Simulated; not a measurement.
# How well the gap of SnSe2/SnSe2/SnSe2 (1T multilayer) can be computed, part 2 of 2

Wanted: the gap of SnSe2/SnSe2/SnSe2 (1T multilayer) by functionals, hybrids and G0W0, carried to the basis limit, with what remains uncertain.

Density functionals, hybrids, G0W0, plane waves, PAW. Known limits of the many-body steps: not at the basis limit; coarse mesh for a sheet; no spin-orbit coupling.

So far. Step 3 (PBE bands): The gap is indirect, with the least direct gap 0.28 eV higher. Step 4 (PBE+SOC): The gap stands −0.02 eV against PBE.

In doubt: masses and optical values from hybrid runs of this build are listed as unsure (step 8), which bears on the screening that GW takes from such a start.

## 5. HSE06

The screened hybrid is the usual rung above semilocal functionals: a quarter of exact exchange, cut off beyond a few ångström.

This step: DFT, HSE06, plane waves, PAW; PAW set soft_1.

Contents of input.yaml:

```yaml
crystal:
  lattice:
    - [3.839242857, 0.0, 0.0]
    - [-1.9196214285, 3.3248818455, 0.0]
    - [0.0, 0.0, 53.5]
  atoms:
    - { symbol: Sn, position: [0.0, 0.0, 0.3879636365] }
    - { symbol: Se, position: [0.3333333333, 0.6666666667, 0.4177533485] }
    - { symbol: Se, position: [0.6666666667, 0.3333333333, 0.3581780851] }
    - { symbol: Sn, position: [0.0, 0.0, 0.5] }
    - { symbol: Se, position: [0.3333333333, 0.6666666667, 0.5297559054] }
    - { symbol: Se, position: [0.6666666667, 0.3333333333, 0.4702440946] }
    - { symbol: Sn, position: [0.0, 0.0, 0.6120363635] }
    - { symbol: Se, position: [0.3333333333, 0.6666666667, 0.6418219149] }
    - { symbol: Se, position: [0.6666666667, 0.3333333333, 0.5822466515] }
  periodic: [true, true, false]
kpoints:
  mp_grid: { grid: [6, 6, 1] }
  band_path:
    path:
      - [0.0, 0.0, 0.0]
      - [0.5, 0.0, 0.0]
      - [0.3333333333, 0.3333333333, 0.0]
      - [0.1, 0.1, 0.0]
      - [0.45, 0.0, 0.0]
    npoints: 1
hamiltonian:
  xc: hse06
  pseudopotentials: { kind: paw, paw: { folder: soft_1 } }
scf:
  occupations: { method: fixed }
  n_extra_bands: 7
output:
  eigenvalues: true
  write_density: true
  write_potential: true
  elf: true
  volumetric_format: npy
```

On the command line:

```console
> dft run input.yaml --threads 3 --pin off --max-ram 92160MiB --backend cuda --events-out ev --progress --plain --runs-dir out --devices 1 --max-vram 13GiB
```

Numbers of over 12 decimals in the logs are rounded to 6 here.

The log of the run:

```text
[...]
GPUs: using 1 of 1 available (devices: 1).
[...]
davidson cushion auto → on  (no smearing: the cushion is to keep the highest requested band from converging to the state above it; pin scf.eigensolver.cushion to override)
[...]
GPU FFT provider: cuFFT
GPU libraries: cuBLAS 13.8.2, cuFFT 12.4.0, cuSOLVER 12.3.4
Crystal: 9 atoms, lattice volume = 682.929 Å³
Basis set: ecut = 420 eV, 13307 PW (Γ)
[...]
k-point 0: bands = [... 65 lower, -6.6496, -6.6496, -6.5809, -6.5809, -4.6183, -3.9928, -3.3745, -2.6740, ... 3 higher]
  k-point 1: bands = [... 65 lower, -6.7638, -6.5823, -6.5644, -6.4586, -3.8253, -3.5852, -3.3586, -1.9537, ... 3 higher]
  k-point 2: bands = [... 65 lower, -7.0550, -6.9144, -6.8094, -6.6190, -4.8612, -4.4995, -4.2551, -1.6620, ... 3 higher]
  k-point 6: bands = [... 65 lower, -7.5018, -7.5018, -6.9297, -6.9297, -4.6288, -4.0571, -3.4820, -0.9593, ... 3 higher]
  the weakly bound empty levels are not read free of the cell's end (exact_exchange)
[key lines of the parts left out:]
Free energy (F): -50911.637056 eV
Fermi energy:    -6.458553 eV
```

The job ended after 1.9 min (1 × NVIDIA H100 80GB HBM3 (shared by 6 runs) with 3 threads of AMD EPYC 7R13 (Zen 3), shared host; peak memory 2.5 GiB; 3.1 min of CPU time).

This step gave:

| Item | Value |
| --- | --- |
| gap | 1.272 eV |
| valence top at | k = (0.100, 0.100, 0.000) |
| conduction bottom at | M |
| least direct gap | 1.562 eV |
| ionisation potential (top face) | 6.434 eV |
| electron affinity (top face) | 5.161 eV |

The gap stands +0.63 eV against PBE.

## 6. G0W0, 6×6×1 mesh, 363 empty bands, screening to 38 eV, PAW set soft_1 files

Now the one-shot GW correction: screening in the RPA, then the self-energy of the levels asked for. This step takes PAW set soft_1 files.

This step: G0W0 on PBE, plane waves, PAW; PAW set soft_1.

Edit input.yaml of step 5 so:

```diff
@@ -18,12 +18,4 @@
   mp_grid: { grid: [6, 6, 1] }
-  band_path:
-    path:
-      - [0.0, 0.0, 0.0]
-      - [0.5, 0.0, 0.0]
-      - [0.3333333333, 0.3333333333, 0.0]
-      - [0.1, 0.1, 0.0]
-      - [0.45, 0.0, 0.0]
-    npoints: 1
 hamiltonian:
-  xc: hse06
+  xc: pbe
   pseudopotentials: { kind: paw, paw: { folder: soft_1 } }
@@ -31,8 +23,7 @@
   occupations: { method: fixed }
-  n_extra_bands: 7
-output:
-  eigenvalues: true
-  write_density: true
-  write_potential: true
-  elf: true
-  volumetric_format: npy
+gw:
+  n_empty_bands: 363
+  ecut_chi: 38
+  qp_bands: [v3, c3]
+  qp_kpoints: band_edges
+  screening: { model: contour_deformation }
```

The log of the run:

```text
GPUs: using 1 of 1 available (devices: 1).
[...]
GPU FFT provider: cuFFT
GPU libraries: cuBLAS 13.8.2, cuFFT 12.4.0, cuSOLVER 12.3.4
Crystal: 9 atoms, lattice volume = 682.929 Å³
Basis set: ecut = 420 eV, 13307 PW (Γ)
Bands: 83, of which v1, the nominal top of the filled ones, is band 69 counted from 1 (68 counted from 0)
Symmetry: 12 space group operations
[...]
k-points: 7 of 36
[...]
1    68     -6.0070   -17.2617     2.0473   -15.2231  0.7257    -5.9982    -5.9982  root
[...]
6    69     -6.3428   -17.1606     2.1518   -14.9643  0.7151    -6.3874    -6.3872  root
     6    70     -4.7622   -10.7920    -2.6113   -13.9916  0.7447    -4.1617    -4.1739  root
     6    71     -4.2438   -11.1230    -2.8483   -14.6465  0.7290    -3.5425    -3.5685  root
     6    72     -3.7310   -11.6700    -3.1376   -15.5442  0.7125    -2.9638    -2.9943  root
[key lines of the parts left out:]
SCF converged after 10 iterations
Free energy (F): -50890.301561 eV
Fermi energy:    -5.927873 eV
```

Elapsed: 97 s, on 1 × NVIDIA H100 80GB HBM3 (shared by 6 runs) with 3 threads; peak memory 2.2 GiB.

This step gave:

- bands summed: 432
- plane waves in the screening matrix: 311
- G0W0 gap on the mesh: 1.213 eV
- k of the valence top: 0, 0.1667, 0
- k of the conduction bottom: 0, -0.5, 0
- starting gap on the mesh: 0.6847 eV
- least direct G0W0 gap on the computed points: 1.500 eV

The gap on the mesh goes from 0.68 eV to 1.21 eV, a correction of +0.53 eV. Between the two edge states, bare exchange in place of the xc potential would open the gap by 4.82 eV, and correlation takes back 4.29 eV. The start differs from the 0.64 eV found before because this mesh misses an edge.

## 7. G0W0, 6×6×1 mesh, 908 empty bands, screening to 70 eV, PAW set soft_1 files

Another rung: the empty bands reach about as high as the screening cutoff, so the two stay in balance.

Edit input.yaml of step 6 so:

```diff
@@ -23,5 +23,6 @@
   occupations: { method: fixed }
+  convergence: { dr2_threshold: 1.0e-10 }
 gw:
-  n_empty_bands: 363
-  ecut_chi: 38
+  n_empty_bands: 908
+  ecut_chi: 70.0
   qp_bands: [v3, c3]
```

The log of the run:

```text
GPUs: using 1 of 1 available (devices: 1).
[...]
GPU FFT provider: cuFFT
GPU libraries: cuBLAS 13.8.2, cuFFT 12.4.0, cuSOLVER 12.3.4
Crystal: 9 atoms, lattice volume = 682.929 Å³
Basis set: ecut = 420 eV, 13307 PW (Γ)
Bands: 83, of which v1, the nominal top of the filled ones, is band 69 counted from 1 (68 counted from 0)
Symmetry: 12 space group operations
[...]
k-points: 7 of 36
[...]
GPU buffer pool allocated for 262440 grid points (all kernels)
[...]
SCF iter  13: F=-50890.301561 eV  HF=-50890.301561 eV  |F-HF|=1.27e-9  |Δ(HF+E_count)|=  7.35e-10  Δρ=5.53e-8  dr2=7.03e-11  ethr=1.00e-12  ⟨swp⟩=22.6  Hψ=3842  notcnv=0
SCF 1 converged in 13 iterations: F = -50890.301561 eV  dr2 = 7.03e-11
[...]
G₀W₀ screening: q 1/7
[... further progress lines ...]
SCF converged after 13 iterations
Free energy (F): -50890.301561 eV
[...]
Internal energy: -50890.301561 eV  (E = F + TS)
E sigma→0 (E₀):  -50890.301561 eV
Fermi energy:    -5.927886 eV
[...]
--- Band table (eV; the first three rows and the last of 7) ---
  k-point 0: bands = [... 65 lower, -6.1021, -6.1021, -6.0415, -6.0415, -4.8005, -4.1707, -3.5981, -2.9386, ... 10 higher]
  k-point 1: bands = [... 65 lower, -6.2105, -6.0395, -6.0069, -5.9279, -4.0158, -3.7966, -3.5913, -2.2521, ... 10 higher]
  k-point 2: bands = [... 65 lower, -6.4762, -6.3350, -6.2463, -6.0733, -4.9679, -4.6278, -4.4039, -1.9794, ... 10 higher]
  k-point 6: bands = [... 65 lower, -6.8673, -6.8673, -6.3428, -6.3428, -4.7622, -4.2438, -3.7310, -1.3037, ... 10 higher]
  ° read free of the cell's end (the report's vacuum.weakly_bound_levels)
[...]
0    67     -6.1021   -17.4610     1.6968   -15.4733  0.7105    -6.3965    -6.3930  root
     0    68     -6.0415   -17.4979     1.6615   -15.5573  0.7157    -6.3236    -6.3206  root
     0    69     -6.0415   -17.4979     1.6615   -15.5573  0.7157    -6.3236    -6.3206  root
     0    70     -4.8005   -11.9667    -2.6871   -14.9854  0.7557    -4.4663    -4.4690  root
     0    71     -4.1707   -11.9532    -2.8460   -15.2040  0.7444    -3.7605    -3.7660  root
     0    72     -3.5981   -11.9099    -3.2170   -15.5587  0.7341    -3.1590    -3.1662  root
     1    67     -6.0395   -17.4498     1.7122   -15.4406  0.7119    -6.3400    -6.3365  root
     1    68     -6.0069   -17.2616     1.7494   -15.2231  0.7191    -6.2992    -6.2960  root
     1    69     -5.9279   -17.5281     1.6551   -15.5940  0.7180    -6.2097    -6.2069  root
     1    70     -4.0158   -11.6852    -3.0797   -15.1560  0.7331    -3.6195    -3.6246  root
     1    71     -3.7966   -11.9004    -3.1526   -15.4831  0.7233    -3.3603    -3.3666  root
     1    72     -3.5913   -12.0905    -3.2734   -15.8019  0.7206    -3.1466    -3.1533  root
     2    67     -6.3350   -16.9448     1.8244   -14.8067  0.7109    -6.6536    -6.6487  root
     2    68     -6.2463   -17.3386     1.8103   -15.2115  0.7065    -6.5678    -6.5631  root
     2    69     -6.0733   -17.4610     1.7226   -15.4447  0.7148    -6.3703    -6.3670  root
     2    70     -4.9679   -11.1988    -2.7611   -14.2626  0.7429    -4.6628    -4.6652  root
     2    71     -4.6278   -11.1098    -2.9445   -14.4051  0.7349    -4.2728    -4.2770  root
     2    72     -4.4039   -10.9038    -3.1176   -14.3557  0.7373    -4.0659    -4.0696  root
     3    67     -6.6162   -17.1892     1.9999   -14.8675  0.6951    -6.9425    -6.9381  root
     3    68     -6.3684   -17.3013     1.8657   -15.1116  0.7025    -6.6984    -6.6925  root
     3    69     -6.1759   -17.4300     1.7627   -15.3661  0.7124    -6.4811    -6.4772  root
     3    70     -5.2431   -11.2806    -2.6206   -14.1694  0.7424    -4.9733    -4.9750  root
     3    71     -5.1908   -10.9886    -2.7153   -13.9873  0.7422    -4.9055    -4.9075  root
     3    72     -4.8102   -11.4812    -2.7441   -14.5190  0.7398    -4.5139    -4.5165  root
[...]
5    71     -4.3580   -11.5485    -2.9783   -14.9026  0.7272    -3.9768    -3.9822  root
     5    72     -4.1767   -11.7059    -3.0809   -15.1687  0.7245    -3.7894    -3.7948  root
     6    67     -6.8673   -16.8081     2.1320   -14.3162  0.6845    -7.2343    -7.2272  root
     6    68     -6.3428   -17.1605     1.8798   -14.9643  0.7085    -6.6644    -6.6593  root
     6    69     -6.3428   -17.1605     1.8798   -14.9643  0.7085    -6.6644    -6.6593  root
     6    70     -4.7622   -10.7920    -2.8885   -13.9917  0.7401    -4.4484    -4.4511  root
     6    71     -4.2438   -11.1230    -3.1335   -14.6466  0.7241    -3.8476    -3.8538  root
     6    72     -3.7310   -11.6700    -3.4457   -15.5443  0.7074    -3.2926    -3.3024  root
```

Elapsed: 63 s, on 1 × NVIDIA H100 80GB HBM3 (shared by 6 runs) with 3 threads; peak memory 3.9 GiB; 1.8 min of CPU time.

This step gave:

```yaml
bands_summed: 977
plane_waves_in_the_screening_matrix: 955
q_points_in_the_mesh: 36
g0w0_gap_on_the_mesh: 1.232 eV
k_of_the_valence_top: 0, 0.1667, 0
k_of_the_conduction_bottom: 0, -0.5, 0
starting_gap_on_the_mesh: 0.6848 eV
z_at_the_valence_top: 0.7180
z_at_the_conduction_bottom: 0.7424
least_direct_g0w0_gap_on_the_computed_points: 1.502 eV
```

Against the run with 6×6×1 mesh, 363 empty bands, screening to 38 eV, PAW set soft_1 files, the gap moves by +0.018 eV.

Limits: finite bands, cutoff and mesh; coarse mesh for a sheet; no spin-orbit coupling. v1 is the top filled band, c1 the lowest empty one. The levels before and after the correction (eV, zero at the valence-band top of each column):

```tsv
	conduction bottom	valence top
Kohn-Sham	0.68	0.00
G0W0	1.23	0.00
```

```tsv
	level	occupation	energy (eV)
Kohn-Sham	(0 0.167 0) v3	2	-0.112
Kohn-Sham	(0 0.167 0) v2	2	-0.079
Kohn-Sham	(0 0.167 0) v1	2	0.000
Kohn-Sham	(0 0.167 0) c1	0	1.912
Kohn-Sham	(0 0.167 0) c2	0	2.131
Kohn-Sham	(0 0.167 0) c3	0	2.337
Kohn-Sham	(0 -0.5 0) v3	2	-0.688
Kohn-Sham	(0 -0.5 0) v2	2	-0.441
Kohn-Sham	(0 -0.5 0) v1	2	-0.248
Kohn-Sham	(0 -0.5 0) c1	0	0.685
Kohn-Sham	(0 -0.5 0) c2	0	0.737
Kohn-Sham	(0 -0.5 0) c3	0	1.118
G0W0	(0 0.167 0) v3	2	-0.130
G0W0	(0 0.167 0) v2	2	-0.089
G0W0	(0 0.167 0) v1	2	0.000
G0W0	(0 0.167 0) c1	0	2.582
G0W0	(0 0.167 0) c2	0	2.840
G0W0	(0 0.167 0) c3	0	3.054
G0W0	(0 -0.5 0) v3	2	-0.731
G0W0	(0 -0.5 0) v2	2	-0.486
G0W0	(0 -0.5 0) v1	2	-0.270
G0W0	(0 -0.5 0) c1	0	1.232
G0W0	(0 -0.5 0) c2	0	1.299
G0W0	(0 -0.5 0) c3	0	1.690
```

The parts of the quasiparticle energy at the two band edges (eV; QP = start + Σx + Σc − Vxc):

```tsv
run	edge	start	Σx	Σc	Vxc	Z	QP
432 bands	valence top	-5.93	-17.53	1.95	-15.59	0.73	-5.91
432 bands	conduction bottom	-5.24	-11.28	-2.34	-14.17	0.75	-4.70
977 bands	valence top	-5.93	-17.53	1.66	-15.59	0.72	-6.21
977 bands	conduction bottom	-5.24	-11.28	-2.62	-14.17	0.74	-4.97
```

## 8. G0W0@HSE06, 6×6×1 mesh, 422 empty bands, screening to 42 eV, PAW set soft_1 files

One-shot GW remembers its start. Another functional's orbitals and levels show by how much. Bands and cutoff are not those of the step before, so part of the change comes from them.

This step: G0W0 on HSE06, plane waves, PAW; PAW set soft_1.

Edit input.yaml of step 7 so:

```diff
@@ -19,3 +19,3 @@
 hamiltonian:
-  xc: pbe
+  xc: hse06
   pseudopotentials: { kind: paw, paw: { folder: soft_1 } }
@@ -23,6 +23,5 @@
   occupations: { method: fixed }
-  convergence: { dr2_threshold: 1.0e-10 }
 gw:
-  n_empty_bands: 908
-  ecut_chi: 70.0
+  n_empty_bands: 422
+  ecut_chi: 42
   qp_bands: [v3, c3]
```

The log of the run:

```text
GPUs: using 1 of 1 available (devices: 1).
[...]
GPU FFT provider: cuFFT
GPU libraries: cuBLAS 13.8.2, cuFFT 12.4.0, cuSOLVER 12.3.4
Crystal: 9 atoms, lattice volume = 682.929 Å³
Basis set: ecut = 420 eV, 13307 PW (Γ)
Bands: 83, of which v1, the nominal top of the filled ones, is band 69 counted from 1 (68 counted from 0)
Symmetry: 12 space group operations
[...]
k-points: 7 of 36
[...]
1    67     -6.5823   -17.4380     1.8117   -15.8680  0.7603    -6.3418    -6.3407  root
     1    68     -6.5644   -17.3262     1.8914   -15.7117  0.7646    -6.2890    -6.2876  root
[...]
6    69     -6.9297   -17.1943     1.9628   -15.4707  0.7575    -6.6916    -6.6904  root
     6    70     -4.6288   -10.4213    -2.6467   -13.6257  0.7835    -4.0661    -4.0712  root
     6    71     -4.0571   -10.7715    -2.8134   -14.2157  0.7724    -3.4171    -3.4262  root
     6    72     -3.4821   -11.3544    -3.0547   -15.0722  0.7608    -2.8043    -2.8190  root
[key lines of the parts left out:]
Free energy (F): -50911.637056 eV
Fermi energy:    -6.458565 eV
```

It took 11 min on 1 × NVIDIA H100 80GB HBM3 (shared by 6 runs) with 3 threads; peak memory 4 GiB; 13 min of CPU time.

Numbers from this step:

```
bands summed                                 : 491
plane waves in the screening matrix          : 393
G0W0 gap on the mesh                         : 1.590 eV
k of the valence top                         : 0, 0.1667, 0
k of the conduction bottom                   : 0, -0.5, 0
starting gap on the mesh                     : 1.297 eV
least direct G0W0 gap on the computed points : 1.887 eV
```

Against the run with 6×6×1 mesh, 908 empty bands, screening to 70 eV, PAW set soft_1 files on PBE, the gap moves by +0.36 eV, while the start moved by +0.61 eV.

## 9. The ladder

Times are wall times on 1 × NVIDIA H100 80GB HBM3 (shared by 6 runs) with 3 threads of AMD EPYC 7R13 (Zen 3), shared host, good to a factor of about two. G0W0 rows are gaps on the mesh, lowered by the amount that the mesh misses the start's edges, a rough step that assumes the same correction there.

```tsv
level	gap (eV)	least direct gap (eV)	time
PBE	0.64	0.93	10 s
PBE+SOC	0.63	0.94	22 s
HSE06	1.27	1.56	1.9 min
G0W0@PBE (363 empty bands)	1.17	-	97 s
G0W0@PBE (908 empty bands)	1.19	-	63 s
G0W0@HSE06 (422 empty bands)	1.57	-	11 min
```

## 10. Adding up the best estimate

```tsv
term	eV	running total (eV)
G0W0 on the mesh, top rung	1.232	1.232
to the limit, by a line in one over the bands through the two top rungs	+0.015	1.247
band edges off the mesh	−0.040	1.206
spin-orbit change, from PBE	−0.019	1.188
```

## 11. Results

| Item | Value |
| --- | --- |
| PBE gap | 0.64 eV, indirect |
| HSE06 | 1.27 eV |
| G0W0, top rung on the mesh | 1.23 eV |
| best estimate, G0W0@PBE with spin-orbit change | 1.19 eV |
| GW settings of the top rung | 6×6×1 mesh, 908 empty bands, screening to 70 eV, PAW set soft_1 files |
| known limits | one-shot GW, static lattice; one k mesh, untested; coarse mesh for a sheet |

In words: The best estimate for G0W0@PBE is 1.19 eV, indirect by PBE+SOC, against 0.63 eV at the start (both with spin-orbit coupling). The limit rests on the two highest rungs, unchecked by another pair. The term for edges off the mesh assumes that the correction there equals that on the mesh, which is rough. Among the functionals HSE06 comes nearest: +0.07 eV from the estimate without its spin-orbit term (1.21 eV). All runs took 16 min, 83 % of it in G0W0. The mesh in the plane is coarse for a sheet; gap and any exciton binding can still move on denser ones.

[Paths, hosts, dates, memory and timing lines, banners, echoed tables and standing remarks are left out of the program output.]

[Logs are printed without paths, hosts, clocks, repeated set-up lines and the standing remarks that a program may print on its own settings, such as how far it seeks lower states.]

[Runs of the session that timed out or met a known fault of the program may be left out.]

[Cells called generated may have been cut or substituted from an entry of the Crystallography Open Database or the Materials Project.]

[Hosts, paths, dates, database ids (printed as entryN), source tags and the programs' standing remarks are cut or masked in the printed files.]
